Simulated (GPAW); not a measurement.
# Settings that the conductance of a W chain with an O atom bridging one bond needs, part 2 of 4

Wanted: a convergence study of zero-bias transport through a W chain with an O atom bridging one bond, with run times.

GPAW 26.7.0; GPAW LCAO, PAW setups; Landauer transmission from Green's functions with principal layers (ASE), zero bias.

So far, conductance (G₀): step 2 (base settings) 4.74; step 3 (k-points along the lead 17, n lead 3, period 6.75 Å) 4.85; step 4 (k-points along the lead 13, n lead 4, period 9 Å) 4.71; step 5 (k-points along the lead 9, n lead 6, period 13.5 Å) 4.72; step 7 (grid spacing 0.3 Å) 4.74.

## 8. Grid spacing: h = 0.26

Contents of run.py:

```python
import json
import numpy as np
from ase import Atoms
from ase.transport.calculators import TransportCalculator
from gpaw import GPAW, FermiDirac
from gpaw.lcao.tools import get_lcao_hamiltonian
from scipy.linalg import eigh

# The junction with lead layers at both ends, along the third cell vector
device = Atoms(
    ['W', 'W', 'W', 'W', 'W', 'W', 'W', 'O', 'W', 'W', 'W', 'W', 'W', 'W', 'W'],
    positions=[
        [4.50000, 4.50000, 1.12500],
        [4.50000, 4.50000, 3.37500],
        [4.50000, 4.50000, 5.62500],
        [4.50000, 4.50000, 7.87500],
        [4.50000, 4.50000, 10.12500],
        [4.50000, 4.50000, 12.37500],
        [4.50000, 4.50000, 14.62500],
        [5.58709, 4.50000, 15.85000],
        [4.50000, 4.50000, 17.07500],
        [4.50000, 4.50000, 19.32500],
        [4.50000, 4.50000, 21.57500],
        [4.50000, 4.50000, 23.82500],
        [4.50000, 4.50000, 26.07500],
        [4.50000, 4.50000, 28.32500],
        [4.50000, 4.50000, 30.57500]],
    cell=[[9.0, 0.0, 0.0], [0.0, 9.0, 0.0], [0.0, 0.0, 31.7]],
    pbc=True)

# One principal layer of the lead: the first 5 atoms of the device
lead = Atoms(
    ['W', 'W', 'W', 'W', 'W'],
    positions=[
        [4.50000, 4.50000, 1.12500],
        [4.50000, 4.50000, 3.37500],
        [4.50000, 4.50000, 5.62500],
        [4.50000, 4.50000, 7.87500],
        [4.50000, 4.50000, 10.12500]],
    cell=[[9.0, 0.0, 0.0], [0.0, 9.0, 0.0], [0.0, 0.0, 11.25]],
    pbc=True)

settings = dict(mode='lcao', basis='dzp', xc='PBE', h=0.26,
                occupations=FermiDirac(0.1), maxiter=250,
                mixer=dict(beta=0.1, nmaxold=8, weight=100.0),
                convergence=dict(density=0.0001))
energies = np.arange(-2, 2 + 1e-9, 0.05)
eta = 0.0001
n1, n2 = 1, 1
# k and -k transmit alike, so half of the mesh across the current serves
mesh = [(i, j) for i in range(n1) for j in range(n2) if (i, j) <= (-i % n1, -j % n2)]
weights = np.array([1 if (i, j) == (-i % n1, -j % n2) else 2 for i, j in mesh]) / (n1 * n2)

# [... helper functions left out ...]
fermi_lead = ground_state(lead, (1, 1, 10), 'lead.txt')
fermi_device = ground_state(device, (1, 1, 3), 'device.txt')
# [... loop over the mesh left out, but for ...]
        # Shift the lead onto the potential of the device's first layer
        shift = ((H[:, 0, 0] - H0[:, 0, 0]) / S0[0, 0]).real.mean()
# [...]
kT = 8.617333e-5 * 77
bias = [0.1, 0.2, 0.5, 1.0, 1.5, 2.0]
# [... integrals and printing left out ...]
```

The run is started by

```bash
OMP_NUM_THREADS=1 OPENBLAS_NUM_THREADS=2 python run.py
```

The program printed:

```text
basis functions: device 419, principal layer 145
Fermi level: lead -2.6605 eV, device -2.6401 eV; lead shifted by 0.0095 eV
largest coupling past the next layer 7.88e-06 eV, largest misfit of the first layer 0.037 eV
  E-E_F (eV)   T (one spin)  [channel counts left out]
    -2.000    1.6546e+00
    -1.950    1.7445e+00
    -1.900    1.8244e+00
    -1.850    1.8897e+00
    -1.800    1.9421e+00
    -1.750    1.9863e+00
    -1.700    2.0279e+00
    -1.650    2.0720e+00
    -1.600    2.1198e+00
    -1.550    2.1730e+00
    -1.500    2.2314e+00
    -1.450    2.2938e+00
    -1.400    2.3581e+00
    -1.350    2.4220e+00
    -1.300    2.4838e+00
    -1.250    2.5412e+00
[...]
1.650    2.1952e+00
     1.700    1.6766e+00
     1.750    1.0941e+00
     1.800    8.6667e-01
     1.850    6.6317e-01
     1.900    4.0932e-01
     1.950    3.2430e-01
     2.000    3.0167e-01
conductance at 77 K: 4.8589 G0 a cell; thermopower -0.2573 uV/K
current from the zero-bias T(E) at 0.1 V: 37.644 uA
current from the zero-bias T(E) at 0.2 V: 75.271 uA
current from the zero-bias T(E) at 0.5 V: 187.76 uA
current from the zero-bias T(E) at 1.0 V: 362.98 uA
current from the zero-bias T(E) at 1.5 V: 526.45 uA
current from the zero-bias T(E) at 2.0 V: 667.79 uA
```

The job ended after 1.8 min (2 threads of Intel Xeon Platinum 8559C (Emerald Rapids), shared host; peak memory 0.87 GiB).

Numbers from this step:

```yaml
conductance: 4.859 G₀
largest_misfit_of_the_first_principal_layer: 0.03733 eV
shift_that_aligns_the_lead: 0.009476 eV
transmission_at_the_fermi_level_one_spin: 4.859
```

One spin. Table of transmission, zone mean by energy, zero at the Fermi level:

energy (eV), transmission, zone mean and a bar:
```
    -2.00       1.65 #########
    -1.90       1.82 ##########
    -1.80       1.94 ###########
    -1.70       2.03 ###########
    -1.55       2.17 ############
    -1.45       2.29 #############
    -1.35       2.42 ##############
    -1.25       2.54 ##############
    -1.15       2.65 ###############
    -1.05       2.75 ################
    -0.90       2.91 #################
    -0.80       3.08 ##################
    -0.70       3.58 #####################
    -0.60       4.03 ########################
    -0.50       4.30 ##########################
    -0.40       4.46 ###########################
    -0.25       4.65 ############################
    -0.15       4.75 #############################
    -0.05       4.82 #############################
     0.00       4.86 #############################
     0.05       4.89 #############################
     0.15       4.95 ##############################
     0.20       4.98 ##############################
     0.25       4.97 ##############################
     0.40       4.41 ##########################
     0.50       4.59 ###########################
     0.60       4.60 ############################
     0.70       4.54 ###########################
     0.80       4.44 ###########################
     0.90       4.31 ##########################
     1.05       4.08 ########################
     1.15       3.91 #######################
     1.25       3.72 ######################
     1.35       3.50 #####################
     1.45       3.22 ###################
     1.55       2.83 ################
     1.70       1.68 #########
     1.80       0.87 ####
     1.90       0.41 #
     2.00       0.30
```

Not self-consistent under bias; the bias window is split evenly. The current through one cell, from the zero-bias transmission by bias:

```csv
bias (V),"current through one cell, from the zero-bias transmission (mA)"
0.100,0.0376
0.200,0.0753
0.500,0.188
1.000,0.363
1.500,0.526
2.000,0.668
```

The conductance, 4.86 G₀, lies 2.5 % above that of the base run.

## 9. Grid spacing: h = 0.22

run.py: that of step 8 with these lines changed.

```diff
@@ -42,3 +42,3 @@
 
-settings = dict(mode='lcao', basis='dzp', xc='PBE', h=0.26,
+settings = dict(mode='lcao', basis='dzp', xc='PBE', h=0.22,
                 occupations=FermiDirac(0.1), maxiter=250,
```

The program printed:

```text
basis functions: device 419, principal layer 145
Fermi level: lead -2.6606 eV, device -2.6402 eV; lead shifted by 0.0061 eV
largest coupling past the next layer 7.88e-06 eV, largest misfit of the first layer 0.032 eV
  E-E_F (eV)   T (one spin)  [channel counts left out]
    -2.000    1.6680e+00
    -1.950    1.7466e+00
    -1.900    1.8179e+00
[...]
1.950    3.0564e-01
     2.000    2.8305e-01
conductance at 77 K: 4.7423 G0 a cell; thermopower -0.08063 uV/K
current from the zero-bias T(E) at 0.1 V: 36.735 uA
current from the zero-bias T(E) at 0.2 V: 73.432 uA
current from the zero-bias T(E) at 0.5 V: 182.89 uA
current from the zero-bias T(E) at 1.0 V: 360.45 uA
current from the zero-bias T(E) at 1.5 V: 523.23 uA
current from the zero-bias T(E) at 2.0 V: 663.93 uA
```

It took 2.5 min on 2 threads; peak memory 1.1 GiB.

One spin. Table of transmission, zone mean by energy, zero at the Fermi level:

energy (eV), transmission, zone mean and a bar:
```
    -2.00       1.67 #########
    -1.90       1.82 ##########
    -1.80       1.93 ###########
    -1.70       2.02 ############
    -1.55       2.17 #############
    -1.45       2.28 #############
    -1.35       2.39 ##############
    -1.25       2.50 ###############
    -1.15       2.61 ################
    -1.05       2.71 ################
    -0.90       2.89 ##################
    -0.80       3.06 ###################
    -0.70       3.54 ######################
    -0.60       4.00 #########################
    -0.50       4.28 ###########################
    -0.40       4.45 ############################
    -0.25       4.61 #############################
    -0.15       4.69 ##############################
    -0.05       4.73 ##############################
     0.00       4.74 ##############################
     0.05       4.75 ##############################
     0.10       4.75 ##############################
     0.15       4.75 ##############################
     0.25       4.74 ##############################
     0.40       4.69 ##############################
     0.50       4.65 #############################
     0.60       4.58 #############################
     0.70       4.50 ############################
     0.80       4.41 ############################
     0.90       4.30 ###########################
     1.05       4.11 ##########################
     1.15       3.99 #########################
     1.25       3.84 ########################
     1.35       3.62 ######################
     1.45       3.14 ###################
     1.55       1.83 ##########
     1.70       1.69 #########
     1.75       3.38 #####################
     1.80       1.13 ######
     1.90       0.41 #
     2.00       0.28
```

The conductance equals that of the base run to 0.2 %.

## 10. Grid spacing: h = 0.16

run.py: that of step 9 with these lines changed.

```diff
@@ -42,3 +42,3 @@
 
-settings = dict(mode='lcao', basis='dzp', xc='PBE', h=0.22,
+settings = dict(mode='lcao', basis='dzp', xc='PBE', h=0.16,
                 occupations=FermiDirac(0.1), maxiter=250,
```

The program printed:

```text
basis functions: device 419, principal layer 145
Fermi level: lead -2.6612 eV, device -2.6409 eV; lead shifted by 0.0062 eV
largest coupling past the next layer 7.88e-06 eV, largest misfit of the first layer 0.033 eV
  E-E_F (eV)   T (one spin)  [channel counts left out]
    -2.000    1.6641e+00
    -1.950    1.7428e+00
    -1.900    1.8144e+00
[...]
1.950    3.0696e-01
     2.000    2.8654e-01
conductance at 77 K: 4.7413 G0 a cell; thermopower -0.08285 uV/K
current from the zero-bias T(E) at 0.1 V: 36.728 uA
current from the zero-bias T(E) at 0.2 V: 73.418 uA
current from the zero-bias T(E) at 0.5 V: 182.85 uA
current from the zero-bias T(E) at 1.0 V: 360.36 uA
current from the zero-bias T(E) at 1.5 V: 523.14 uA
current from the zero-bias T(E) at 2.0 V: 663.88 uA
```

It took 5.6 min on 2 threads; peak memory 2.5 GiB.

The conductance equals that of the base run to 0.2 %.

## 11. Varying the grid spacing

run.py: that of step 10 with these lines changed.

```diff
@@ -42,3 +42,3 @@
 
-settings = dict(mode='lcao', basis='dzp', xc='PBE', h=0.16,
+settings = dict(mode='lcao', basis='dzp', xc='PBE', h=0.14,
                 occupations=FermiDirac(0.1), maxiter=250,
```

The program printed:

```text
basis functions: device 419, principal layer 145
Fermi level: lead -2.6613 eV, device -2.6409 eV; lead shifted by 0.0063 eV
largest coupling past the next layer 7.88e-06 eV, largest misfit of the first layer 0.033 eV
  E-E_F (eV)   T (one spin)  [channel counts left out]
    -2.000    1.6631e+00
    -1.950    1.7420e+00
    -1.900    1.8138e+00
[...]
1.950    3.0863e-01
     2.000    2.8834e-01
conductance at 77 K: 4.7414 G0 a cell; thermopower -0.08378 uV/K
current from the zero-bias T(E) at 0.1 V: 36.729 uA
current from the zero-bias T(E) at 0.2 V: 73.42 uA
current from the zero-bias T(E) at 0.5 V: 182.85 uA
current from the zero-bias T(E) at 1.0 V: 360.35 uA
current from the zero-bias T(E) at 1.5 V: 523.12 uA
current from the zero-bias T(E) at 2.0 V: 663.88 uA
```

The job ended after 7.7 min (2 threads; peak memory 3.6 GiB).

The conductance equals that of the base run to 0.2 %.

## 12. Convergence in the grid spacing

The runs and the base run on one axis.

This step: convergence of the conductance (GPAW 26.7.0).

Conductance against grid spacing:

```csv
grid spacing (Å),conductance (G₀)
0.1400,4.74
0.1600,4.74
0.1800,4.74
0.2200,4.74
0.2600,4.86
0.3000,4.74
```

## 13. Width of the vacuum box

The images of the wire across the vacuum must not overlap or polarise each other.

This step: GPAW LCAO, PAW setups; Landauer transmission from Green's functions with principal layers (ASE), zero bias (GPAW 26.7.0).

The cell differs from the one that the last finished run ended in (a 9.000 → 5.000 Å, b 9.000 → 5.000 Å).

Contents of run.py:

```python
import json
import numpy as np
from ase import Atoms
from ase.transport.calculators import TransportCalculator
from gpaw import GPAW, FermiDirac
from gpaw.lcao.tools import get_lcao_hamiltonian
from scipy.linalg import eigh

# The junction with lead layers at both ends, along the third cell vector
device = Atoms(
    ['W', 'W', 'W', 'W', 'W', 'W', 'W', 'O', 'W', 'W', 'W', 'W', 'W', 'W', 'W'],
    positions=[
        [2.50000, 2.50000, 1.12500],
        [2.50000, 2.50000, 3.37500],
        [2.50000, 2.50000, 5.62500],
        [2.50000, 2.50000, 7.87500],
        [2.50000, 2.50000, 10.12500],
        [2.50000, 2.50000, 12.37500],
        [2.50000, 2.50000, 14.62500],
        [3.58709, 2.50000, 15.85000],
        [2.50000, 2.50000, 17.07500],
        [2.50000, 2.50000, 19.32500],
        [2.50000, 2.50000, 21.57500],
        [2.50000, 2.50000, 23.82500],
        [2.50000, 2.50000, 26.07500],
        [2.50000, 2.50000, 28.32500],
        [2.50000, 2.50000, 30.57500]],
    cell=[[5.0, 0.0, 0.0], [0.0, 5.0, 0.0], [0.0, 0.0, 31.7]],
    pbc=True)

# One principal layer of the lead: the first 5 atoms of the device
lead = Atoms(
    ['W', 'W', 'W', 'W', 'W'],
    positions=[
        [2.50000, 2.50000, 1.12500],
        [2.50000, 2.50000, 3.37500],
        [2.50000, 2.50000, 5.62500],
        [2.50000, 2.50000, 7.87500],
        [2.50000, 2.50000, 10.12500]],
    cell=[[5.0, 0.0, 0.0], [0.0, 5.0, 0.0], [0.0, 0.0, 11.25]],
    pbc=True)

settings = dict(mode='lcao', basis='dzp', xc='PBE', h=0.18,
                occupations=FermiDirac(0.1), maxiter=250,
                mixer=dict(beta=0.1, nmaxold=8, weight=100.0),
                convergence=dict(density=0.0001))
energies = np.arange(-2, 2 + 1e-9, 0.05)
eta = 0.0001
n1, n2 = 1, 1
# k and -k transmit alike, so half of the mesh across the current serves
mesh = [(i, j) for i in range(n1) for j in range(n2) if (i, j) <= (-i % n1, -j % n2)]
weights = np.array([1 if (i, j) == (-i % n1, -j % n2) else 2 for i, j in mesh]) / (n1 * n2)

# [... helper functions left out ...]
fermi_lead = ground_state(lead, (1, 1, 10), 'lead.txt')
fermi_device = ground_state(device, (1, 1, 3), 'device.txt')
# [... loop over the mesh left out, but for ...]
        # Shift the lead onto the potential of the device's first layer
        shift = ((H[:, 0, 0] - H0[:, 0, 0]) / S0[0, 0]).real.mean()
# [...]
kT = 8.617333e-5 * 77
bias = [0.1, 0.2, 0.5, 1.0, 1.5, 2.0]
# [... integrals and printing left out ...]
```

The program printed:

```text
basis functions: device 419, principal layer 145
Fermi level: lead 0.7440 eV, device 0.8435 eV; lead shifted by -0.0053 eV
largest coupling past the next layer 7.89e-06 eV, largest misfit of the first layer 0.040 eV
  E-E_F (eV)   T (one spin)  [channel counts left out]
    -2.000    1.8282e+00
    -1.950    1.8676e+00
    -1.900    1.9076e+00
    -1.850    1.9486e+00
    -1.800    1.9906e+00
    -1.750    2.0337e+00
    -1.700    2.0782e+00
    -1.650    2.1239e+00
    -1.600    2.1712e+00
    -1.550    2.2208e+00
    -1.500    2.2710e+00
    -1.450    2.3232e+00
    -1.400    2.3774e+00
    -1.350    2.4339e+00
    -1.300    2.4931e+00
    -1.250    2.5555e+00
[...]
1.650    3.5270e+00
     1.700    3.3652e+00
     1.750    2.9133e+00
     1.800    2.8317e+00
     1.850    2.7347e+00
     1.900    2.6191e+00
     1.950    2.2604e+00
     2.000    2.1387e+00
conductance at 77 K: 4.763 G0 a cell; thermopower -0.08904 uV/K
current from the zero-bias T(E) at 0.1 V: 36.898 uA
current from the zero-bias T(E) at 0.2 V: 73.763 uA
current from the zero-bias T(E) at 0.5 V: 183.61 uA
current from the zero-bias T(E) at 1.0 V: 359.09 uA
current from the zero-bias T(E) at 1.5 V: 517.8 uA
current from the zero-bias T(E) at 2.0 V: 667.07 uA
```

Run time: 7.5 min. Hardware: 2 threads; peak memory 1.3 GiB.

This step gave:

```
conductance                                    : 4.763 G₀
largest coupling past the next principal layer : 7.89e-6 eV
largest misfit of the first principal layer    : 0.03955 eV
shift that aligns the lead                     : -0.005293 eV
transmission at the Fermi level (one spin)     : 4.763
```

One spin. The transmission, zone mean by energy, zero at the Fermi level:

energy (eV), transmission, zone mean and a bar from the least value:
```
    -2.00       1.83 
    -1.90       1.91 #
    -1.80       1.99 ##
    -1.70       2.08 ###
    -1.55       2.22 ####
    -1.45       2.32 #####
    -1.35       2.43 ######
    -1.25       2.56 #######
    -1.15       2.69 #########
    -1.05       2.84 ##########
    -0.90       3.21 ##############
    -0.80       3.34 ###############
    -0.70       3.45 ################
    -0.60       3.56 ##################
    -0.50       3.86 #####################
    -0.40       4.31 #########################
    -0.25       4.60 ############################
    -0.15       4.70 #############################
    -0.05       4.75 ##############################
     0.00       4.76 ##############################
     0.05       4.77 ##############################
     0.15       4.78 ##############################
     0.25       4.77 ##############################
     0.40       4.73 #############################
     0.50       4.70 #############################
     0.60       4.66 #############################
     0.70       4.61 ############################
     0.80       4.55 ############################
     0.90       4.49 ###########################
     1.05       4.38 ##########################
     1.15       4.30 #########################
     1.25       4.20 ########################
     1.35       4.08 #######################
     1.45       3.93 #####################
     1.55       3.75 ####################
     1.70       3.37 ################
     1.80       2.83 ##########
     1.90       2.62 ########
     2.00       2.14 ###
```

Not self-consistent under bias; the bias window is split evenly. Current through one cell, from the zero-bias transmission against bias:

```csv
bias (V),"current through one cell, from the zero-bias transmission (mA)"
0.100,0.0369
0.200,0.0738
0.500,0.184
1.000,0.359
1.500,0.518
2.000,0.667
```

The conductance, 4.76 G₀, lies 0.4 % above that of the base run.

[end of part 2 of 4]

[Logs are printed without paths, hosts, clocks, repeated set-up lines and the standing remarks that a program may print on its own settings, such as how far it seeks lower states.]

[Hosts, paths, dates, database ids (printed as entryN), source tags and the programs' standing remarks are cut or masked in the printed files.]
